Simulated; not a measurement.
# KYSe2: complex band structure, part 3 of 3

Wanted: the relaxed cell of KYSe2, its band edges and its decay constants. It is built by putting K for Li in the LiYSe2 structure of space group I4_1/amd, with the volume rescaled by atomic radii. The parent structure comes from the Materials Project.

r2SCAN DFT, plane waves, PAW files (the session's first sound run).

So far, gap on the k-mesh (eV): step 3 (band edges, r2SCAN) 2.11; step 4 (complex bands, plane (001), k-mesh 4×4×4, r2SCAN) 2.11; step 5 (LDA, cutoff 420 eV) 1.58.

The structure was built from a prototype and need not be the compound's stable phase.

## 6. Complex bands at another level, cutoff 420 eV

This step: LDA DFT, plane waves, PAW files; complex bands by layer matching along the plane's normal.

The complex bands at that level, over its own gap, at (0, 0) and (0.5, 0).

File input.yaml:

```yaml
crystal:
  lattice:
    - [6.046444795, 0.0, 0.0]
    - [0.0, 6.046444795, 0.0]
    - [3.023222397, 3.023222397, 6.197935168]
  atoms:
    - { symbol: K, position: [0.25, 0.75, 0.5] }
    - { symbol: K, position: [0.5, 0.5, 0.0] }
    - { symbol: "Y", position: [0.0, 0.0, 0.0] }
    - { symbol: "Y", position: [0.75, 0.25, 0.5] }
    - { symbol: Se, position: [0.2271782237, 0.2271782237, 0.5456435526] }
    - { symbol: Se, position: [0.5228217763, 0.0228217763, 0.9543564474] }
    - { symbol: Se, position: [0.9771782237, 0.4771782237, 0.0456435526] }
    - { symbol: Se, position: [0.7728217763, 0.7728217763, 0.4543564474] }
kpoints:
  mp_grid: { grid: [4, 4, 4] }
scf:
  occupations: { method: fixed }
hamiltonian:
  xc: lda
output:
  eigenvalues: true
  transmission:
    leads: [[0, 0]]
    kpoints: [[0.0, 0.0], [0.5, 0.0]]
    e_range: [-1.0, 2.58]
    de: 0.07
```

On the command line:

```sh
dft run input.yaml --threads 2 --pin off --max-ram 4096MiB --backend cpu --events-out ev --progress --plain --runs-dir out
```

Numbers of over 12 decimals in the logs are rounded to 6 here.

Output:

```text
[...]
Crystal: 8 atoms, lattice volume = 226.593 Å³
Basis set: ecut = 420 eV, 4413 PW (Γ)
Bands: 63, of which v1, the nominal top of the filled ones, is band 52 counted from 1 (51 counted from 0)
Symmetry: 16 space group operations
[...]
k-points: 13 of 64
[...]
SCF iter   1: F=—  HF=-32029.977953 eV  |F-HF|=—  |Δ(HF+E_count)|=         —  Δρ=5.20e-3  dr2=3.93e-2  ethr=1.77e-3  ⟨swp⟩=4.9  Hψ=2708  notcnv=0  defer=110
[...]
SCF iter   7: F=-32029.967697 eV  HF=-32029.967697 eV  |F-HF|=1.48e-9  |Δ(HF+E_count)|=   1.70e-7  Δρ=2.42e-6  dr2=1.48e-8  ethr=9.62e-11  ⟨swp⟩=9.8  Hψ=2796  notcnv=0
SCF 1 converged in 7 iterations: F = -32029.967697 eV  dr2 = 1.48e-8
[...]
transmission: 10 of 20 steps passed
transmission: 20 of 20 steps passed
SCF converged after 7 iterations
Free energy (F): -32029.967697 eV
[...]
Internal energy: -32029.967697 eV  (E = F + TS)
E sigma→0 (E₀):  -32029.967697 eV
Fermi energy:    6.219206 eV
[...]
--- Band table (eV; the first three rows and the last of 13) ---
  k-point 0: bands = [... 48 lower, 5.9063, 6.2181, 6.2192, 6.2192, 7.7973, 9.0354, 9.0597, 9.0706, ... 7 higher]
  k-point 1: bands = [... 48 lower, 5.9025, 5.9025, 6.0003, 6.0003, 7.9459, 8.8260, 8.8898, 8.8898, ... 7 higher]
  k-point 2: bands = [... 48 lower, 5.5374, 5.5374, 5.9616, 5.9616, 8.3456, 8.3456, 8.5685, 8.5685, ... 7 higher]
  k-point 12: bands = [... 48 lower, 5.3549, 5.3549, 5.6792, 5.6792, 9.5177, 9.5177, 9.7178, 9.7178, ... 7 higher]
--- Transmission ---
  basis      : 325 plane waves across, 10 finite elements along
  points     : 2, as listed
[...]
crystal 0  : Se4K2Y2, at the sites [0, 0], period 6.1979 Å: whole cells are its period
[...]
channels       : 0.000000e0 a spin
[...]
slowest decay  : 0.1816 /Å at (0.0000, 0.0000)
```

It took 79 s on 2 threads of Intel Xeon Platinum 8488C (Sapphire Rapids), shared host; peak memory 1.3 GiB; 2 min of CPU time.

This step gave:

```yaml
free_energy: -32029.9677 eV
fermi_energy: 6.219 eV
gap_on_the_k_mesh: 1.578 eV
level_to_which_the_leads_are_filled: 0.7890 eV from the Fermi level
decay_constant_at_the_filling_level_zone_centre: 0.1816 Å⁻¹
decay_constant_at_the_filling_level_slowest_listed_point: 0.1816 Å⁻¹
```

K parallel (0, 0); values up to 1.5 1/Å, a degenerate pair printed once or twice; energies at which all values exceed this have no row. Table of Im kz of the slowest decaying states by energy, zero at the highest filled level on the SCF mesh:

```tsv
energy (eV)	decay 1 (Å⁻¹)	decay 2 (Å⁻¹)	decay 3 (Å⁻¹)	decay 4 (Å⁻¹)
-1.000	0.151	0.431	0.693	0.947
-0.790	0.0138	0.112	0.444	0.645
-0.580	0.143	0.453	0.581	0.874
-0.370	0.203	0.458	0.461	0.835
-0.230	0.210	0.228	0.465	0.618
-0.020	0.255	0.365	0.470	0.691
0.190	0.104	0.197	0.274	0.390
0.400	0.142	0.266	0.289	0.394
0.610	0.166	0.300	0.306	0.390
0.820	0.182	0.308	0.331	0.380
1.030	0.192	0.313	0.345	0.365
1.170	0.197	0.316	0.350	0.352
1.380	0.201	0.285	0.318	0.329
1.590	0.202	0.301	0.318	0.348
1.800	0.200	0.264	0.317	0.339
2.010	0.195	0.215	0.315	0.324
2.220	0.138	0.184	0.302	0.310
2.430	0.167	0.272	0.304	0.453
```

K parallel (0, 0). Table of Re kz of states that move upwards by energy, zero at the highest filled level on the SCF mesh:

```tsv
energy (eV)	channel 1 (Å⁻¹)	channel 2 (Å⁻¹)	channel 3 (Å⁻¹)
-1.00	0.341	0.379	0.379
-0.86	0.403	0.454	0.454
-0.72	-0.505	-	-
-0.65	-0.473	-0.473	-0.297
-0.51	-0.394	-0.394	-0.226
-0.37	-0.311	-0.311	-0.177
-0.23	-0.264	-0.264	-0.131
-0.16	-0.207	-0.207	-0.107
-0.02	-0.0687	-0.0687	-0.0349
0.12	-	-	-
0.26	-	-	-
0.33	-	-	-
0.47	-	-	-
0.61	-	-	-
0.75	-	-	-
0.82	-	-	-
0.96	-	-	-
1.10	-	-	-
1.24	-	-	-
1.31	-	-	-
1.45	-	-	-
1.59	0.0711	-	-
1.73	0.256	-	-
1.80	0.312	-	-
1.94	0.403	-	-
2.08	0.482	-	-
2.22	-0.458	-	-
2.29	-0.423	-	-
2.43	-0.391	-0.391	-0.351
2.57	-0.307	-0.307	-0.275
```

K parallel (0.5, 0); values up to 1.5 1/Å, a degenerate pair printed once or twice; energies at which all values exceed this have no row. The Im kz of the slowest decaying states by energy, zero at the highest filled level on the SCF mesh:

```tsv
energy (eV)	decay 1 (Å⁻¹)	decay 2 (Å⁻¹)	decay 3 (Å⁻¹)	decay 4 (Å⁻¹)
-1.000	0.0200	0.161	0.543	0.755
-0.790	0.0734	0.141	0.549	0.722
-0.580	0.0632	0.154	0.214	0.550
-0.370	0.129	0.263	0.566	1.11
-0.230	0.208	0.398	0.430	0.515
-0.020	0.266	0.329	0.393	0.515
0.190	0.296	0.327	0.426	0.496
0.400	0.313	0.332	0.465	0.690
0.610	0.321	0.337	0.467	0.702
0.820	0.321	0.341	0.466	0.709
1.030	0.315	0.344	0.463	0.712
1.170	0.308	0.345	0.460	0.713
1.380	0.292	0.346	0.454	0.714
1.590	0.269	0.346	0.445	0.714
1.800	0.238	0.345	0.435	0.716
2.010	0.193	0.343	0.422	0.725
2.220	0.117	0.340	0.406	0.769
2.430	0.336	0.386	0.734	0.760
```

At the listed wavevectors the last open channel is at -0.02 eV and the next at +1.59 eV on the grid. At +0.82 eV, the grid energy nearest the filling level (the middle of the gap on the SCF mesh), the slowest state at the listed wavevectors decays with κ = 0.182 Å⁻¹, its amplitude falling by e over 5.5 Å; the first such run, plane (001), gave 0.218 Å⁻¹.

## 7. Summary of results

| Item | Value |
| --- | --- |
| band gap | 2.11 eV |
| least decay constant at mid-gap, normal to (001) | 0.218 Å⁻¹ |
| least decay constant, LDA | 0.182 Å⁻¹ |

With r2SCAN, the slowest decay at the wavevectors tried is κ = 0.218 Å⁻¹, normal to (001). Through such a film the transmission near mid-gap falls as exp(−2κd), a factor of ten every 5.3 Å. A free electron under a barrier of half the gap would need a mass of 0.17 mₑ to decay at this rate. With LDA the gap goes from 2.11 to 1.58 eV and the decay constant, over the first 2 listed wavevectors, from 0.218 to 0.182 Å⁻¹. The compound is made up by substitution; its stability against other phases and against distortions of the cell's symmetry was not tested. r2SCAN still narrows gaps, if less than LDA and GGA do, so real decay constants are likely larger.

[Logs are printed without paths, hosts, clocks, repeated set-up lines and the standing remarks that a program may print on its own settings, such as how far it seeks lower states.]

[Hosts, paths, dates, database ids (printed as entryN), source tags and the programs' standing remarks are cut or masked in the printed files.]

[New means built here by substitution; the compound itself may be known and measured.]
